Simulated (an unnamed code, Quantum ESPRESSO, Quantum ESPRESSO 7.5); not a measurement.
**honeycomb AlP, 1 layer: biaxial strain by an ASE script**

Wanted: deformation of the bands of honeycomb AlP, 1 layer, driven from Python.

Method: plane-wave DFT, PBE, GBRV ultrasoft pseudopotentials (geometry by the unnamed code with PAW datasets; geometry under PBE), in Quantum ESPRESSO 7.5.

## Step 1: Set-up

The cell holds 2 atoms: 1 P and 1 Al. Its edges and angles: a = 3.940 Å, b = 3.940 Å, c = 15.300 Å, α = 90.0°, β = 90.0°, γ = 120.0°. It derives from AlP. Vacuum lies along c.

This sheet is a model structure: its symmetry is held, and its stability is not tested here.

## Step 2: Relaxation with the unnamed code

The geometry comes first, from a plane-wave PAW code, so that the later runs on this slab share one structure.

The input, input.yaml:

```yaml
crystal:
  lattice:
    - [3.94, 0.0, 0.0]
    - [-1.97, 3.4121400909, 0.0]
    - [0.0, 0.0, 15.3]
  atoms:
    - { symbol: P, position: [0.6666666667, 0.3333333333, 0.4901960784] }
    - { symbol: Al, position: [0.3333333333, 0.6666666667, 0.5098039216] }
kpoints:
  mp_grid: { grid: [12, 12, 1] }
hamiltonian:
  xc: pbe
scf:
  occupations: { method: fermi_dirac, width: 0.05 }
  convergence: { dr2_threshold: 1.0e-08 }
efield:
  axis: 3
  dipole_correction: true
  ramp_position: 0.97
  ramp_width: 0.04
relax:
  f_tol: 0.01
  cell: { fix: [c, alpha, beta] }
output:
  write_potential: true
  write_density: true
  volumetric_format: npy
```

On the command line:

```
> dft run input.yaml --threads 2 --pin off --max-ram 4096MiB --backend cpu --events-out ev --progress --plain --runs-dir out
```

Numbers of over 12 decimals in the logs are rounded to 6 here.

The program printed:

```text
Warning: relax.cell: scf.convergence.dr2_threshold = 1e-8 eV is looser than the 2e-10 eV advised for a relaxation that steers and ends on the stress (1e-10 eV for each atom of the cell: 2). What an SCF threshold leaves in a stress goes as its square root, and in the free energy as the threshold itself, and one threshold admits the most on a small cell: [figures from the program's tests cut] Set scf.convergence.dr2_threshold to 2e-10 eV or tighter. The threshold is an SCF's pass mark: one that does not reach it within its budget of iterations ends unconverged, or closes short of it on a stop that the run arms, and scf.convergence.dr2_threshold's page says what that costs each kind of run
Engine: dft, aarch64-unknown-linux-gnu
Pseudopotentials: kind: paw
Pseudopotential: P, paw, valence charge 5, recommended cutoff 420 eV (normal), P.paw
Pseudopotential: Al, paw, valence charge 3, recommended cutoff 420 eV (normal), Al.paw
Functional definition: PBE
  parameter kappa = 0.804
  parameter beta = 0.066725
  exchange = pbe_x(kappa = kappa, mu = beta*pi^2/3)
  correlation = pbe_c(beta = beta)
Crystal: 2 atoms, lattice volume = 205.691 Å³
Basis set: ecut = 420 eV, 4071 PW (Γ), exchange–correlation on 54×54×216 points (8 copies of the dense FFT grid, shifted against one another)
Bands: 8, of which v1, the nominal top of the filled ones, is band 4 counted from 1 (3 counted from 0)
Symmetry: 6 space group operations
Space group: P3m1 (ITA 156), of the structure as read, at distance tolerance 5.9e-5 Å
k-points: 19 of 144 (time reversal used)
Non-local potential: P, projectors of the file, l = 0: 2, l = 1: 2, l = 2: 2
Non-local potential: Al, projectors of the file, l = 0: 2, l = 1: 2, l = 2: 1
PAW form: soft (Blöchl's): semilocal exchange-correlation on the pseudo side does not see the compensation charge
PAW one-centre angular grid: P, 110 points (default); XC on 64 Gauss nodes
PAW one-centre angular grid: Al, 110 points (default); XC on 64 Gauss nodes
Initial density: superposition of atomic densities (neutral atoms: chi_scale 0, normalization atom), corrected by the library's trained network
Initial wavefunctions: pseudopotential atomic-orbital guess
Functional: x = pbe(κ = 0.804, μ = 0.219515), c = pbe(β = 0.066725)
SCF iter   1: F=—  HF=-1293.381907 eV  |F-HF|=—  |Δ(HF+E_count)|=         —  Δρ=1.85e-3  dr2=1.45e-2  ethr=1.77e-3  p=0.064 e·Å  D=5.63e-2 V/Å  ΔV_dip=-0.86 eV  dr2_dipole=3.99e-4  V_vac-E_F(+/−)=3.59/4.45 eV  ⟨swp⟩=8.7  Hψ=1717  notcnv=0
efield: sawtooth ramp at fractional position 0.9700 (set: `efield.ramp_position`, or a place that a band, a saddle search or an elastic batch's reference lends), width 0.0400; the density the first Hamiltonian is built on has a dipole p = 0.064 e·Å; the dipole correction subtracts the counter field D = 5.63e-2 V/Å, which shifts the + side's vacuum level by -0.86 eV against the − side's; the planar-averaged density in the ramp window peaks in size at 8.0e-5 e/Å³
preconditioner: auto → none  [insulator: Δε(μ)=2.238 eV  Ē_g=8.720 eV  σ=0.050 eV  W_gap=1.00  n_scr=6 (ndim 8)  ℏωp=7.3 eV  f_vac=0.659  D(μ)=0.00/eV (n_scr^D=0)  ε∞_Penn≈1.7]
SCF iter   2: F=—  HF=-1293.381980 eV  |F-HF|=—  |Δ(HF+E_count)|=   7.38e-5  Δρ=8.77e-4  dr2=5.69e-3  ethr=1.82e-4  p=0.049 e·Å  D=4.30e-2 V/Å  ΔV_dip=-0.66 eV  dr2_dipole=8.80e-4  V_vac-E_F(+/−)=3.82/4.48 eV  ⟨swp⟩=2.8  Hψ=452  notcnv=0
SCF iter   3: F=—  HF=-1293.381329 eV  |F-HF|=—  |Δ(HF+E_count)|=   6.51e-4  Δρ=4.16e-4  dr2=1.23e-3  ethr=7.11e-5  p=0.064 e·Å  D=5.60e-2 V/Å  ΔV_dip=-0.86 eV  dr2_dipole=2.46e-4  V_vac-E_F(+/−)=3.73/4.59 eV  ⟨swp⟩=2.1  Hψ=280  notcnv=0
SCF iter   4: F=—  HF=-1293.381329 eV  |F-HF|=—  |Δ(HF+E_count)|=   6.66e-7  Δρ=2.03e-4  dr2=1.21e-4  ethr=1.54e-5  p=0.058 e·Å  D=5.11e-2 V/Å  ΔV_dip=-0.78 eV  dr2_dipole=1.43e-6  V_vac-E_F(+/−)=3.78/4.56 eV  ⟨swp⟩=2.2  Hψ=243  notcnv=0
SCF iter   5: F=—  HF=-1293.381443 eV  |F-HF|=—  |Δ(HF+E_count)|=   1.14e-4  Δρ=6.02e-5  dr2=9.01e-6  ethr=1.51e-6  p=0.057 e·Å  D=5.05e-2 V/Å  ΔV_dip=-0.77 eV  dr2_dipole=1.31e-7  V_vac-E_F(+/−)=3.80/4.58 eV  ⟨swp⟩=2.7  Hψ=273  notcnv=0
SCF iter   6: F=—  HF=-1293.381484 eV  |F-HF|=—  |Δ(HF+E_count)|=   4.09e-5  Δρ=1.03e-5  dr2=1.96e-7  ethr=1.13e-7  p=0.057 e·Å  D=5.03e-2 V/Å  ΔV_dip=-0.77 eV  dr2_dipole=6.95e-10  V_vac-E_F(+/−)=3.81/4.58 eV  ⟨swp⟩=2.9  Hψ=241  notcnv=0
SCF iter   7: F=-1293.381485 eV  HF=-1293.381485 eV  |F-HF|=7.91e-9  |Δ(HF+E_count)|=   1.40e-6  Δρ=1.03e-6  dr2=1.96e-9  ethr=1.25e-10  p=0.057 e·Å  D=5.03e-2 V/Å  ΔV_dip=-0.77 eV  dr2_dipole=4.74e-11  V_vac-E_F(+/−)=3.81/4.58 eV  ⟨swp⟩=8.5  Hψ=1009  notcnv=0
SCF 1 converged in 7 iterations: F = -1293.381485 eV  dr2 = 1.96e-9
  greatest PAW one-centre occupation: 0.781 electrons in one spin orbital (limit 2), on the P atom at site 0 (counted from 0), in its partial waves of l = 0
relax step   1: F+E_penalty+E_count = -1293.38148539 eV  Δ(F+E_penalty+E_count) = +0.000e0 eV  max|allowed force component| = 1.390e-1 eV/Å  Δτ_max = 0.0000 Å  P = -0.221 GPa  Ω = 205.691 Å³  fix = [c, alpha, beta]  reactions: c -0.032 GPa  (7 SCF iters, accepted)
Crystal: 2 atoms, lattice volume = 204.940 Å³
Initial density: handed on by an earlier stage of this run
Initial wavefunctions: those handed on with the density
iter 1 solved again at ethr=6.37e-6 eV; its pass at ethr=3.10e-3 eV (dr2=5.10e-4 eV) is discarded
SCF iter   1: F=—  HF=-1293.386105 eV  |F-HF|=—  |Δ(HF+E_count)|=         —  Δρ=3.06e-4  dr2=5.26e-4  ethr=6.37e-6  p=0.057 e·Å  D=5.03e-2 V/Å  ΔV_dip=-0.77 eV  dr2_dipole=9.41e-5  V_vac-E_F(+/−)=3.82/4.58 eV  ⟨swp⟩=2.8  Hψ=1637  notcnv=0
efield: sawtooth ramp at fractional position 0.9700 (set: `efield.ramp_position`, or a place that a band, a saddle search or an elastic batch's reference lends), width 0.0400; the density the first Hamiltonian is built on has a dipole p = 0.057 e·Å; the dipole correction subtracts the counter field D = 5.03e-2 V/Å, which shifts the + side's vacuum level by -0.77 eV against the − side's; the planar-averaged density in the ramp window peaks in size at 1.5e-7 e/Å³
preconditioner: auto → none  [insulator: Δε(μ)=2.320 eV  Ē_g=8.772 eV  σ=0.050 eV  W_gap=1.00  n_scr=6 (ndim 8)  ℏωp=7.3 eV  f_vac=0.656  D(μ)=0.00/eV (n_scr^D=0)  ε∞_Penn≈1.7]
SCF iter   2: F=—  HF=-1293.386054 eV  |F-HF|=—  |Δ(HF+E_count)|=   5.08e-5  Δρ=1.87e-4  dr2=3.53e-4  ethr=6.37e-6  p=0.050 e·Å  D=4.39e-2 V/Å  ΔV_dip=-0.67 eV  dr2_dipole=7.07e-5  V_vac-E_F(+/−)=3.85/4.52 eV  ⟨swp⟩=2.6  Hψ=223  notcnv=0
[...]
SCF iter   3: F=—  HF=-1293.392973 eV  |F-HF|=—  |Δ(HF+E_count)|=   1.80e-3  Δρ=3.29e-4  dr2=2.29e-4  ethr=8.96e-5  p=0.035 e·Å  D=3.05e-2 V/Å  ΔV_dip=-0.47 eV  dr2_dipole=2.39e-5  V_vac-E_F(+/−)=3.95/4.41 eV  ⟨swp⟩=2.2  Hψ=264  notcnv=0
SCF iter   4: F=—  HF=-1293.393047 eV  |F-HF|=—  |Δ(HF+E_count)|=   7.38e-5  Δρ=8.86e-5  dr2=1.41e-5  ethr=2.86e-6  p=0.031 e·Å  D=2.77e-2 V/Å  ΔV_dip=-0.42 eV  dr2_dipole=4.91e-9  V_vac-E_F(+/−)=3.98/4.40 eV  ⟨swp⟩=2.6  Hψ=236  notcnv=0
SCF iter   5: F=—  HF=-1293.393087 eV  |F-HF|=—  |Δ(HF+E_count)|=   3.97e-5  Δρ=2.03e-5  dr2=7.66e-7  ethr=1.77e-7  p=0.031 e·Å  D=2.75e-2 V/Å  ΔV_dip=-0.42 eV  dr2_dipole=6.30e-10  V_vac-E_F(+/−)=3.98/4.40 eV  ⟨swp⟩=2.5  Hψ=229  notcnv=0
SCF iter   6: F=—  HF=-1293.393098 eV  |F-HF|=—  |Δ(HF+E_count)|=   1.19e-5  Δρ=2.38e-6  dr2=1.34e-8  ethr=9.58e-9  p=0.031 e·Å  D=2.75e-2 V/Å  ΔV_dip=-0.42 eV  dr2_dipole=2.63e-10  V_vac-E_F(+/−)=3.98/4.40 eV  ⟨swp⟩=2.3  Hψ=221  notcnv=0
SCF iter   7: F=-1293.393098 eV  HF=-1293.393098 eV  |F-HF|=2.48e-10  |Δ(HF+E_count)|=   7.35e-9  Δρ=4.71e-7  dr2=3.83e-10  ethr=1.25e-10  p=0.031 e·Å  D=2.75e-2 V/Å  ΔV_dip=-0.42 eV  dr2_dipole=1.07e-12  V_vac-E_F(+/−)=3.98/4.40 eV  ⟨swp⟩=10.1  Hψ=864  notcnv=0
SCF 3 converged in 7 iterations: F = -1293.393098 eV  dr2 = 3.83e-10
  greatest PAW one-centre occupation: 0.778 electrons in one spin orbital (limit 2), on the P atom at site 0 (counted from 0), in its partial waves of l = 0
relax step   3: F+E_penalty+E_count = -1293.39309847 eV  Δ(F+E_penalty+E_count) = -7.103e-3 eV  max|allowed force component| = 3.714e-2 eV/Å  Δτ_max = 0.0560 Å  P = -0.033 GPa  Ω = 205.391 Å³  energy of the carried Pulay correction = +1.164e-5 eV  fix = [c, alpha, beta]  reactions: c -0.004 GPa  (7 SCF iters, accepted)
[...]
relax step   4: F+E_penalty+E_count = -1293.39538166 eV  Δ(F+E_penalty+E_count) = -2.283e-3 eV  max|allowed force component| = 6.881e-3 eV/Å  Δτ_max = 0.0586 Å  P = -0.004 GPa  Ω = 205.657 Å³  energy of the carried Pulay correction = +1.291e-6 eV  fix = [c, alpha, beta]  reactions: c +0.000 GPa  (7 SCF iters, accepted)
[...]
relax step   5: F+E_penalty+E_count = -1293.39549956 eV  Δ(F+E_penalty+E_count) = -1.179e-4 eV  max|allowed force component| = 2.495e-3 eV/Å  Δτ_max = 0.0134 Å  P = -0.009 GPa  Ω = 205.734 Å³  energy of the carried Pulay correction = -1.677e-6 eV  fix = [c, alpha, beta]  reactions: c +0.000 GPa  (6 SCF iters, accepted)
Initial wavefunctions: pseudopotential atomic-orbital guess (no wavefunctions were taken with the density)
iter 1 solved again at ethr=7.90e-7 eV; its pass at ethr=3.10e-3 eV (dr2=6.32e-5 eV) is discarded
SCF iter   1: F=—  HF=-1293.395464 eV  |F-HF|=—  |Δ(HF+E_count)|=         —  Δρ=1.40e-6  dr2=2.58e-9  ethr=7.90e-7  p=0.003 e·Å  D=2.71e-3 V/Å  ΔV_dip=-0.04 eV  dr2_dipole=2.07e-13  V_vac-E_F(+/−)=4.18/4.22 eV  ⟨swp⟩=4.2  Hψ=2188  notcnv=0
efield: sawtooth ramp at fractional position 0.9700 (set: `efield.ramp_position`, or a place that a band, a saddle search or an elastic batch's reference lends), width 0.0400; the density the first Hamiltonian is built on has a dipole p = 0.003 e·Å; the dipole correction subtracts the counter field D = 2.71e-3 V/Å, which shifts the + side's vacuum level by -0.04 eV against the − side's; the planar-averaged density in the ramp window peaks in size at 1.1e-7 e/Å³
eigensolver tolerance schedule: the retry pair's looser diagonalisation over-reported the residual by 24452.49 of it (diagonalisation noise at an unbounded share of the residual, at the tolerance the schedule requests for it); recorded, not acted on — ethr = c·dr2/N_el stays at c = 1.0e-1
preconditioner: auto → none  [insulator: Δε(μ)=2.312 eV  Ē_g=8.848 eV  σ=0.050 eV  W_gap=1.00  n_scr=6 (ndim 8)  ℏωp=7.3 eV  f_vac=0.659  D(μ)=0.00/eV (n_scr^D=0)  ε∞_Penn≈1.7]
SCF iter   2: F=—  HF=-1293.395501 eV  |F-HF|=—  |Δ(HF+E_count)|=   3.70e-5  Δρ=8.98e-7  dr2=1.58e-9  ethr=3.23e-11  p=0.003 e·Å  D=2.71e-3 V/Å  ΔV_dip=-0.04 eV  dr2_dipole=7.15e-14  V_vac-E_F(+/−)=4.18/4.22 eV  ⟨swp⟩=14.5  Hψ=1417  notcnv=0
SCF iter   3: F=-1293.395501 eV  HF=-1293.395501 eV  |F-HF|=7.09e-11  |Δ(HF+E_count)|=  2.51e-10  Δρ=5.41e-7  dr2=4.49e-10  ethr=1.98e-11  p=0.003 e·Å  D=2.71e-3 V/Å  ΔV_dip=-0.04 eV  dr2_dipole=7.83e-14  V_vac-E_F(+/−)=4.18/4.22 eV  ⟨swp⟩=6.4  Hψ=767  notcnv=0
SCF 6 converged in 3 iterations: F = -1293.395501 eV  dr2 = 4.49e-10
relax step   6: F+E_penalty+E_count = -1293.39550122 eV  Δ(F+E_penalty+E_count) = -1.660e-6 eV  max|allowed force component| = 2.497e-3 eV/Å  Δτ_max = 0.0000 Å  P = -0.009 GPa  Ω = 205.734 Å³  fix = [c, alpha, beta]  reactions: c -0.000 GPa  stress off target by 1.39e-2 GPa on what of the cell is left free  SCF on the basis re-selected at this cell (its energy is not comparable with the rows above)  (3 SCF iters)
basis re-selected at this cell: Δ(F+E_penalty+E_count) = -1.660e-6 eV, ΔP = +0.000 GPa vs the last step (what re-selecting the basis moved, of the pressure what is left beyond the Pulay correction that the steps carried, after the strain that the cell walked since its last selection, with what the two solves' SCF thresholds leave and, on support functions, any second-order correction that the steps lacked; it is no m [...]
SCF converged after 3 iterations
Free energy (F): -1293.395501 eV
Harris-Foulkes:  -1293.395501 eV  (|F-HF|=7.09e-11)
Internal energy: -1293.395501 eV  (E = F + TS)
E sigma→0 (E₀):  -1293.395501 eV
Fermi energy:    -2.115850 eV
Dipole field:    D = 0.002706 V/Å  (p = 0.003077 e·Å, saw-weighted, corrected)
Work function:   Φ+ = 4.1791 eV   Φ− = 4.2205 eV
Levels:          The Fermi level and band energies are counted from a zero that moves with the ramp; work functions are not
--- Per-component energies (eV) ---
  E_band       = -59.602734
  E_kinetic    = 91.441077
  E_local      = -894.354279  (includes V_loc(G=0)·N_el)
  E_nonlocal   = 44.741647
  E_hartree    = 398.917378
  E_xc         = -100.003374
  E_vxc        = -87.911645  (∫ρ·V_xc dr)
  E_paw        = -1036.882705  (= ΣΔE_a)
  E_vpaw       = -11.350986  (= ΣTr[D̂ρ^β])
  E_aug_tail   = 0.000001  (compensation charges beyond the density's cutoff)
  E_efield     = 0.000004  (sawtooth field / dipole correction)
  E_vefield    = -0.003262  (∫n·V_field dr)
  E_ewald      = 202.744749
  E_smearing   = -0.000000  (= −TS)
  E_closure    = 0.000000  (closes the sum)
  Σ components = -1293.395501   (vs F -1293.395501, Δ=0.00e0)
--- Forces (eV/Å), atoms counted from 1 ---
  atom   1  P      0.00000000     0.00000000     0.00249885
  atom   2  Al     0.00000000    -0.00000000    -0.00249522
  max |Σ_I F_I| component: 3.63e-6 eV/Å
--- Stress (GPa, compression-positive) ---
       -0.013856       0.000000      -0.000000
        0.000000      -0.013856       0.000000
       -0.000000       0.000000      -0.000102
  P = ⅓ Tr σ = -0.0093 GPa (-0.093 kbar)
--- Band table (eV; the first three rows and the last of 19) ---
  k-point 0: bands = ["-13.8490", "-5.1502", "-4.2213", "-4.2213", "-0.9552", "1.1290", "1.2759", "1.2759"]
  k-point 1: bands = ["-13.7872", "-5.0821", "-4.6904", "-4.3108", "-0.5870", "1.1233", "1.3323", "1.5177"]
  k-point 2: bands = ["-13.6071", "-5.6567", "-4.8810", "-4.5314", "-0.1834", "1.0848", "1.8926", "1.9238"]
  k-point 18: bands = ["-12.3412", "-8.3222", "-6.7488", "-3.2676", "-0.6149", "2.1340", "2.5897", "3.0443"]
--- Relaxed structure (5 steps of the walk, 5 accepted, 1 SCFs on fresh bases) ---
  F+E_penalty+E_count = -1293.39550122 eV   max|allowed force component| = 2.497e-3 eV/Å   (the final SCF, on the basis selected at the relaxed cell)
  cell:  # Å, volume = 205.7338 Å³
    - [3.940413, 0.0, 0]
    - [-1.970207, 3.412498, 0]
    - [0, 0, 15.3]
  atoms:
    - { symbol: P, position: [0.666667, 0.333333, 0.499490] }
    - { symbol: Al, position: [0.333333, 0.666667, 0.500510] }
```

Wall time 13 s (2 threads of Arm Neoverse V1, shared host); peak memory 0.42 GiB.

The steps of the relaxation:

```
step  energy less that of the first step (eV)  largest force component (eV/Å)  pressure (GPa)  volume (Å³)
   1                                   0.0000                          0.1390           -0.22       205.69
   2                                  -0.0045                          0.1027           -0.10       204.94
   3                                  -0.0116                          0.0371           -0.03       205.39
   4                                  -0.0139                          0.0069            0.00       205.66
   5                                  -0.0140                          0.0025           -0.01       205.73
  6*                                  -0.0140                          0.0025           -0.01       205.73
```

Relaxation steps marked * repeat the geometry before them on a plane-wave basis chosen anew for their cell, so energy and pressure can jump there.

Forces are held to the 6 operations that the run works with; a distortion that breaks them can't arise in this run.

| cell as run | before | after | change |
| --- | --- | --- | --- |
| a (Å) | 3.940 | 3.940 | +0.0 % |
| b (Å) | 3.940 | 3.940 | +0.0 % |

The atoms that moved most (Å, along periodic axes as changes of fractional coordinates times the final cell, across vacuum about the mean position):

| atom | dx | dy | dz | length |
| --- | --- | --- | --- | --- |
| P1 | 0.000 | 0.000 | 0.142 | 0.142 |
| Al2 | 0.000 | 0.000 | -0.142 | 0.142 |

Final coordinates:

```xyz
2
Lattice="3.9404 0.0000 0.0000 -1.9702 3.4125 0.0000 0.0000 0.0000 15.3000" Properties=species:S:1:pos:R:3
P     1.9702    1.1375    7.6422
Al    0.0000    2.2750    7.6578
```

Read from the output:

- free energy: -1293.3955 eV
- Fermi energy: -2.116 eV
- gap by band count: 2.312 eV
- symmetry operations: 6
- dipole along the normal: 0.003077 e·Å
- vacuum level at the upper face over a Fermi level inside the gap: 4.179 eV
- vacuum level at the lower face over a Fermi level inside the gap: 4.221 eV

(Continued in part 2 of 2.)

[Logs are printed without paths, hosts, clocks, repeated set-up lines and the standing remarks that a program may print on its own settings, such as how far it seeks lower states.]

[Hosts, paths, dates, database ids (printed as entryN), source tags and the programs' standing remarks are cut or masked in the printed files.]

[Maps of the electrostatic potential energy from the unnamed code leave out the sawtooth potential of an applied field or a dipole correction, so their vacuum need not be flat; planar profiles and work functions include it.]
